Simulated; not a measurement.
# Metal on semiconductor: SiC/GaN/Hf, part 5 of 5

Is SiC/GaN/Hf a contact for electrons or for holes? The semiconductor is SiC zinc blende(111), undoped, with its far face capped by hydrogen, and the metal is Hf hcp(0001), with GaN zinc blende(111) between them (whole bilayers). After relaxation the nearest pair at the metal is Hf–Ga at 3.10 Å, at a slant. The common net has a side of 3.097 Å, which strains the semiconductor by +0.0 %, the layer between by -3.7 % and the metal by -3.2 %, against typed lattice constants near PBE's. The first steps treat the bulk crystals alone.

PBE DFT, plane waves, PAW files (the session's first sound run).

So far, channels of the lower lead: step 6 (T(E) from the semiconductor into the metal, atomic planes …) 0.00926.

## Step 9: The first cell with another functional, cutoff 500 eV

This step: r2SCAN DFT, plane waves, PAW files; ballistic transmission by layer matching between semi-infinite leads.

System of this step: SiC/GaN/Hf. The cell holds 37 atoms: 10 C, 10 Si, 2 N, 2 Ga, 12 Hf and 1 H. Cell: a = 3.097 Å, b = 3.097 Å, c = 88.850 Å, α = 90.0°, β = 90.0°, γ = 120.0°. Regions: left electrode, 20 atoms (10 C and 10 Si); barrier, 4 atoms (2 N and 2 Ga); right electrode, 12 atoms (12 Hf). Vacuum lies along c.

r2SCAN opens the gap somewhat, so the first cell is run again with it to see how the barriers share the change.

Contents of input.yaml:

```yaml
crystal:
  lattice:
    - [3.097, 0.0, 0.0]
    - [-1.5485, 2.6820806755, 0.0]
    - [0.0, 0.0, 88.8503803547]
  atoms:
    - { symbol: C, position: [0.66666667, 0.33333333, 0.1699486253] }
    - { symbol: Si, position: [0.0, 0.0, 0.1770629374] }
    - { symbol: C, position: [0.0, 0.0, 0.1984085196] }
    - { symbol: Si, position: [0.33333333, 0.66666667, 0.2055228317] }
    - { symbol: C, position: [0.33333333, 0.66666667, 0.2268684139] }
    - { symbol: Si, position: [0.66666667, 0.33333333, 0.2339827259] }
    - { symbol: C, position: [0.66666667, 0.33333333, 0.2553283081] }
    - { symbol: Si, position: [0.0, 0.0, 0.2624426202] }
    - { symbol: C, position: [0.0, 0.0, 0.2837882024] }
    - { symbol: Si, position: [0.33333333, 0.66666667, 0.2909025145] }
    - { symbol: C, position: [0.33333333, 0.66666667, 0.3122480967] }
    - { symbol: Si, position: [0.66666667, 0.33333333, 0.3193624088] }
    - { symbol: C, position: [0.66666667, 0.33333333, 0.3407079909] }
    - { symbol: Si, position: [0.0, 0.0, 0.347822303] }
    - { symbol: C, position: [0.0, 0.0, 0.3691678852] }
    - { symbol: Si, position: [0.33333333, 0.66666667, 0.3762821973] }
    - { symbol: C, position: [0.33333333, 0.66666667, 0.3976277795] }
    - { symbol: Si, position: [0.66666667, 0.33333333, 0.4047420916] }
    - { symbol: C, position: [0.66666667, 0.33333333, 0.4262132716] }
    - { symbol: Si, position: [0.0, 0.0, 0.4330072828] }
    - { symbol: "N", position: [0.0, 0.0, 0.4530501381] }
    - { symbol: Ga, position: [0.33333333, 0.66666667, 0.4619290419] }
    - { symbol: "N", position: [0.33333333, 0.66666667, 0.4832601337] }
    - { symbol: Ga, position: [0.66666667, 0.33333333, 0.4927448985] }
    - { symbol: Hf, position: [0.0, 0.0, 0.521287814] }
    - { symbol: Hf, position: [0.66666667, 0.33333333, 0.5495842444] }
    - { symbol: Hf, position: [0.0, 0.0, 0.5791242421] }
    - { symbol: Hf, position: [0.66666667, 0.33333333, 0.6083806306] }
    - { symbol: Hf, position: [0.0, 0.0, 0.637637019] }
    - { symbol: Hf, position: [0.66666667, 0.33333333, 0.6668934075] }
    - { symbol: Hf, position: [0.0, 0.0, 0.6961497959] }
    - { symbol: Hf, position: [0.66666667, 0.33333333, 0.7254061844] }
    - { symbol: Hf, position: [0.0, 0.0, 0.7546625728] }
    - { symbol: Hf, position: [0.66666667, 0.33333333, 0.7839189612] }
    - { symbol: Hf, position: [0.0, 0.0, 0.8131753497] }
    - { symbol: Hf, position: [0.66666667, 0.33333333, 0.8424317381] }
    - { symbol: H, position: [0.66666667, 0.33333333, 0.1575682619] }
kpoints:
  mp_grid: { grid: [12, 12, 1] }
scf:
  occupations: { method: fermi_dirac, width: 0.1 }
  max_iter: 150
hamiltonian:
  xc: r2scan
efield:
  axis: 3
  dipole_correction: true
output:
  transmission:
    kmesh: [18, 18]
    e_range: [-2.5, 2.5]
    de: 0.05
    leads: [[8, 10], [30, 32]]
  dos: { projected: true, e_range: [-6, 5], de: 0.05 }
  write_potential: true
  write_density: true
  volumetric_format: npy
```

Command:

```console
$ dft run input.yaml --threads 4 --pin off --max-ram 12288MiB --backend cpu --events-out ev --progress --plain --runs-dir out
```

Numbers of over 12 decimals in the logs are rounded to 6 here.

Log:

```text
[...]
Crystal: 37 atoms, lattice volume = 738.027 Å³
Basis set: ecut = 500 eV, 18863 PW (Γ), exchange–correlation on 96×96×2592 points (64 copies of the dense FFT grid, shifted against one another)
Bands: 258, of which v1, the nominal top of the filled ones, is band 215 counted from 1 (214 counted from 0)
Symmetry: 6 space group operations
[...]
k-points: 19 of 144 (time reversal used)
[...]
SCF iter   1: F=—  HF=-206077.625933 eV  |F-HF|=—  |Δ(HF+E_count)|=         —  Δρ=1.22e-2  dr2=4.11e2  dr2_τ=1.97e0  ethr=1.77e-3  p=-0.023 e·Å  D=-5.57e-3 V/Å  ΔV_dip=0.50 eV  dr2_dipole=2.50e2  V_vac-E_F(+/−)=4.69/4.20 eV  ⟨swp⟩=6.8  Hψ=20904  notcnv=0  defer=152
[...]
SCF iter  22: F=-206077.294661 eV  HF=-206077.294661 eV  |F-HF|=3.32e-9  |Δ(HF+E_count)|=   3.29e-9  Δρ=6.91e-7  dr2=1.63e-8  dr2_τ=8.82e-11  ethr=9.78e-12  p=-0.083 e·Å  D=-2.03e-2 V/Å  ΔV_dip=1.80 eV  dr2_dipole=4.97e-10  V_vac-E_F(+/−)=4.53/2.73 eV  ⟨swp⟩=1.7  Hψ=12139  notcnv=0
SCF 1 converged in 22 iterations: F = -206077.294661 eV  dr2 = 1.63e-8
[...]
transmission: 208 of 2035 steps passed
transmission: 412 of 2035 steps passed
[...]
transmission: 2035 of 2035 steps passed
[...]
SCF converged after 22 iterations
an eigenvalue changed by more than its tolerance at an iteration that met the thresholds in force, so the SCF went on 1 time: the last check found none over its tolerance
Free energy (F): -206077.294661 eV
[...]
Internal energy: -206076.939710 eV  (E = F + TS)
E sigma→0 (E₀):  -206077.117186 eV
Entropy (-TS):   -0.354951 eV (-9.593 meV/atom)
Fermi energy:    10.001314 eV
Dipole field:    D = -0.020309 V/Å  (p = -0.082830 e·Å, saw-weighted, corrected)
Work function:   Φ+ = 4.5296 eV   Φ− = 2.7252 eV
[...]
--- Band table (eV; the first three rows and the last of 19) ---
  k-point 0: bands = [... 211 lower, 10.5237, 10.7579, 10.9299, 11.0303, 11.3993, 11.3993, 11.4063, 11.4063, ... 39 higher]
  k-point 1: bands = [... 211 lower, 10.5352, 10.7290, 10.7918, 10.7967, 11.1037, 11.1312, 11.2011, 11.2492, ... 39 higher]
  k-point 2: bands = [... 211 lower, 10.1935, 10.2250, 10.3115, 10.4225, 10.5426, 10.5968, 10.7465, 10.9107, ... 39 higher]
  k-point 18: bands = [... 211 lower, 8.6328, 8.8140, 9.0290, 9.7962, 9.8076, 9.8676, 9.9034, 9.9281, ... 39 higher]
--- Transmission ---
  basis      : 85 plane waves across, 55 finite elements along
  points     : 37, standing for a mesh of 18 x 18
[...]
channels       : 0.000000e0 a spin
[...]
slowest decay  : 0.0393 /Å at (0.5000, 0.0000)
[...]
channels       : 6.111111e-1 a spin
[...]
slowest decay  : 0.0526 /Å at (0.2222, 0.0000)
  junction   : crystal 0 to crystal 1, 26.48 to 58.65 Å
    transmission   : 0.000000e0 a spin
[...]
```

The job ended after 17 min (4 threads of Arm Neoverse V1, shared host; peak memory 8.7 GiB).

Numbers from this step:

```
free energy                      : -206077.2947 eV
Fermi energy                     : 10.00 eV
channels of the lower lead       : 0
channels of the upper lead       : 0.6111
potential step in the lower lead : 42 meV
potential step in the upper lead : 8.6 meV
work function, upper face        : 4.530 eV
work function, lower face        : 2.725 eV
dipole moment                    : -0.08283 e·Å
dipole field                     : -0.02031 V/Å
```

One spin. Table of transmission, zone mean by energy, zero at the Fermi level:

| energy (eV) | transmission, zone mean |
| --- | --- |
| -2.50 | 0.0176 |
| -2.45 | 0.0433 |
| -2.35 | 0.00280 |
| -2.15 | 1.8e-4 |
| -2.00 | 0 |
| -1.80 | 0 |
| -1.65 | 0 |
| -1.45 | 0 |
| -1.30 | 0 |
| -1.10 | 0 |
| -0.95 | 0 |
| -0.80 | 0 |
| -0.60 | 0 |
| -0.45 | 0 |
| -0.25 | 0 |
| -0.10 | 0 |
| 0.00 | 0 |
| 0.10 | 0 |
| 0.25 | 0 |
| 0.45 | 0 |
| 0.60 | 0 |
| 0.80 | 0.0226 |
| 0.95 | 0.0297 |
| 1.10 | 0.0262 |
| 1.15 | 0.0367 |
| 1.30 | 0.0138 |
| 1.45 | 0.0226 |
| 1.65 | 0.0870 |
| 1.75 | 0.147 |
| 1.80 | 0.139 |
| 2.00 | 0.148 |
| 2.10 | 0.175 |
| 2.15 | 0.173 |
| 2.35 | 0.122 |
| 2.50 | 0.0690 |

One spin. The open channels, zone mean by energy, zero at the Fermi level:

```
energy (eV)  lower lead  upper lead
      -2.50       0.676       0.602
      -2.35       0.583       0.602
      -2.25       0.472       0.639
      -2.10       0.306       0.627
      -1.95       0.231       0.552
      -1.80       0.120       0.552
      -1.70           0       0.528
      -1.55           0       0.701
      -1.40           0       0.948
      -1.30           0        1.05
      -1.15           0        1.29
      -1.00           0        1.44
      -0.90           0        1.18
      -0.75           0        1.12
      -0.60           0       0.611
      -0.45           0         0.5
      -0.35           0       0.543
      -0.20           0       0.463
      -0.05           0       0.667
       0.00           0       0.611
       0.05     0.00926       0.611
       0.20      0.0278       0.886
       0.35      0.0648        1.23
       0.45      0.0648        1.30
       0.60       0.120        1.41
       0.75       0.139        1.23
       0.90       0.176        1.40
       1.00       0.213        1.10
       1.15       0.269       0.806
       1.30       0.306       0.639
       1.40       0.343       0.725
       1.55       0.343       0.599
       1.70       0.435       0.701
       1.80       0.472       0.849
       1.95       0.528       0.812
       2.10       0.602       0.985
       2.25       0.602       0.923
       2.35       0.639        1.13
       2.50       0.676        1.11
```

Projected DOS an atom over height of the atomic layer and energy from the Fermi level. Layers: H C Si C Si C Si C Si C Si C Si C Si C Si C Si C Si N Ga N Ga Hf Hf Hf Hf Hf Hf Hf Hf Hf Hf Hf Hf; projections on atoms miss part of the total, and the computed bands can run out at the top of the range; a column is the mean of 3 neighbouring layers, the last of those left over.

Values in states/eV, 22 rows by 13 columns, each cell a mean:
```
0.14 0.12 0.15 0.12 0.14 0.14 0.17 0.17 0.51 0.49 0.48 0.46 0.54
0.26 0.28 0.33 0.29 0.34 0.28 0.34 0.27 0.69 0.67 0.64 0.65 1.10
0.25 0.31 0.39 0.31 0.34 0.24 0.41 0.42 0.55 0.56 0.57 0.62 1.10
0.18 0.15 0.20 0.19 0.28 0.26 0.26 0.18 0.42 0.66 0.64 0.66 1.07
0.13 0.13 0.14 0.12 0.14 0.15 0.19 0.14 0.43 0.65 0.66 0.69 1.07
0.06 0.13 0.16 0.13 0.16 0.15 0.18 0.10 0.80 0.95 0.96 1.06 1.01
0.03 0.08 0.08 0.08 0.09 0.09 0.12 0.10 0.89 0.99 0.97 0.91 0.60
0.02 0.05 0.06 0.06 0.08 0.07 0.08 0.05 0.62 1.00 1.01 1.02 1.02
0.01 0.04 0.05 0.04 0.04 0.05 0.06 0.04 0.96 1.47 1.49 1.39 1.66
0.00 0.01 0.01 0.02 0.03 0.04 0.04 0.03 0.81 1.13 1.13 1.07 1.73
0.00 0.00 0.00 0.00 0.00 0.00 0.00 0.01 0.36 0.56 0.54 0.63 1.64
0.00 0.00 0.00 0.00 0.00 0.00 0.00 0.03 0.81 1.29 1.25 1.21 1.03
0.00 0.00 0.00 0.00 0.00 0.00 0.01 0.11 0.81 1.12 1.19 1.22 1.34
0.08 0.07 0.04 0.06 0.02 0.01 0.01 0.27 0.83 0.79 0.72 0.68 0.66
0.19 0.27 0.20 0.32 0.16 0.17 0.04 0.30 0.54 0.81 0.85 0.83 0.60
0.24 0.49 0.34 0.45 0.29 0.38 0.17 0.49 0.61 0.79 0.79 0.82 0.75
0.35 0.64 0.41 0.60 0.42 0.56 0.27 0.42 0.56 0.66 0.67 0.69 0.52
0.29 0.58 0.41 0.58 0.41 0.59 0.40 0.53 0.41 0.58 0.57 0.58 0.39
0.34 0.63 0.47 0.58 0.43 0.59 0.47 0.66 0.27 0.36 0.37 0.32 0.25
0.30 0.59 0.49 0.59 0.50 0.56 0.39 0.67 0.27 0.21 0.22 0.22 0.21
0.28 0.52 0.37 0.49 0.40 0.57 0.46 0.52 0.18 0.20 0.20 0.19 0.16
0.33 0.39 0.33 0.41 0.34 0.44 0.40 0.37 0.11 0.10 0.11 0.11 0.11
```
Columns: height of the atomic layer (Å) from 14.9 to 74.8 (not evenly spaced); rows upwards: energy from the Fermi level (eV) from -6 to 5.

The semiconductor's channels close between -1.75 and +0.05 eV. In the worse lead the potential repeats within 42 meV, which the program flags as too much for a lead, so a field runs through the lead, as a polar stacking gives, or the lead is short.

## Step 10: A repeat with changed settings

This step: PBE DFT, plane waves, PAW files; ballistic transmission by layer matching between semi-infinite leads; changed: crystal.atoms[0].symbol = "Xx".

This run repeats an earlier one, its twin (the mis run, 4 atomic planes between the electrodes), with one setting changed (starting moments or atoms; files written aside). The setting was drawn as a possible misstep, on purpose. Where the input is shown as a difference, that is against the step before, not the twin.

input.yaml, as its differences from that of step 9:

```diff
@@ -6,3 +6,3 @@
   atoms:
-    - { symbol: C, position: [0.66666667, 0.33333333, 0.1699486253] }
+    - { symbol: Xx, position: [0.66666667, 0.33333333, 0.1699486253] }
     - { symbol: Si, position: [0.0, 0.0, 0.1770629374] }
@@ -49,3 +49,3 @@
 hamiltonian:
-  xc: r2scan
+  xc: pbe
 efield:
```

Log:

```text
Error: YAML parse error: error: line 7 column 17: `Xx` is not an element symbol (H … Og, case-exact)
 --> <input>:7:17
  |
5 |     - [0.0, 0.0, 88.8503803547]
6 |   atoms:
7 |     - { symbol: Xx, position: [0.66666667, 0.33333333, 0.1699486253] }
  |                 ^ `Xx` is not an element symbol (H … Og, case-exact)
8 |     - { symbol: Si, position: [0.0, 0.0, 0.1770629374] }
9 |     - { symbol: C, position: [0.0, 0.0, 0.1984085196] }
  |
```

Wall time 0.03 s (4 threads); peak memory 0.02 GiB.

The input was rejected at the start.

The program's message: “Error: YAML parse error: error: line 7 column 17: `Xx` is not an element symbol (H … Og, case-exact)”

The change that led to it: crystal.atoms[0].symbol = "Xx".

## Step 11: Summary of results

- valence edge of the semiconductor lead against the Fermi level, 4 planes: -1.40 eV
- conduction edge of the semiconductor lead against the Fermi level, 4 planes: +0.05 eV
- valence edge of the semiconductor lead against the Fermi level, 6 planes: -1.40 eV
- conduction edge of the semiconductor lead against the Fermi level, 6 planes: +0.00 eV
- valence edge of the semiconductor lead against the Fermi level, 8 planes: -1.40 eV
- conduction edge of the semiconductor lead against the Fermi level, 8 planes: +0.00 eV
- valence edge of the semiconductor lead against the Fermi level, r2SCAN: -1.75 eV
- conduction edge of the semiconductor lead against the Fermi level, r2SCAN: +0.05 eV

What this shows: The metal's Fermi level lies in the gap of the semiconductor, 0.05 eV under the first conduction channel and 1.40 eV over the last valence one, as read in the lead, away from the contact; bands can bend on the way there. The edges are read from the typed mesh and energy grid, to 0.05 eV at best; the semiconductor's potential still steps by 42 meV a period, so they depend on where the lead is cut. Adding 4 atomic planes to the layer under the metal moves the conduction edge by -0.05 eV, about one grid step or less. r2SCAN moves the edges to -1.75 and +0.05 eV, 1.80 eV apart on the grid against 1.45 eV. The semiconductor is undoped and only a few nanometres thick, with its far face capped by hydrogen. A semilocal functional narrows gaps, and the two barriers add up to the gap, so their sum is too small. No spin-orbit coupling, phonons, disorder or image charges enter; the interfaces are ordered, one cell wide and lattice-matched by strain. Semilocal gaps are too small, which can bring a band edge of the barrier nearer to the Fermi level than it is.

[Logs are printed without paths, hosts, clocks, repeated set-up lines and the standing remarks that a program may print on its own settings, such as how far it seeks lower states.]

[Hosts, paths, dates, database ids (printed as entryN), source tags and the programs' standing remarks are cut or masked in the printed files.]
